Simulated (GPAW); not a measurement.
# Calculated records

## Work function of W2NOS MXene monolayer at several levels

The cell holds 5 atoms: 1 S, 2 W, 1 N and 1 O. Its edges and angles: a = 2.917 Å, b = 2.917 Å, c = 21.804 Å, α = 90.0°, β = 90.0°, γ = 120.0°. Vacuum lies along c.

* method: GPAW, PAW setups; slab in vacuum (and 2 further levels or steps)
* program: GPAW 26.7.0
* settings of one run: mode pw, cutoff 500 eV, PBE, k mesh (12, 12), fermi-dirac smearing, smearing width 0.05 eV, nbands 160, dipole on, probe 5.8 Å, vac 8 Å
* cost: 9 runs, 51 min in all on 1 thread of Arm Neoverse V1, shared host (the runs of this entry)
* notes: The relaxation of atoms and cell ran in a fully periodic cell without the dipole layer, so the atoms of this polar layer felt a small spurious field. The cell holds an odd number of electrons, so without spin polarisation it must come out metallic and without a moment, whatever its true state. The layer’s cell and atoms come from the relaxation; spin-orbit coupling and temperature are left out.
* work function, upper and lower face: 6.185 and 4.926 eV
* dipole along the normal: -0.0516 e Å

With plane waves and PBE the work function is 6.19 eV on the upper face and 4.93 eV on the lower. The two faces differ by 1.3 eV, the step that the slab's dipole makes (e p/(ε0 A) gives 1.3 eV), so the dipole layer is needed.

[Hosts, paths, dates, database ids (printed as entryN), source tags and the programs' standing remarks are cut or masked in the printed files.]
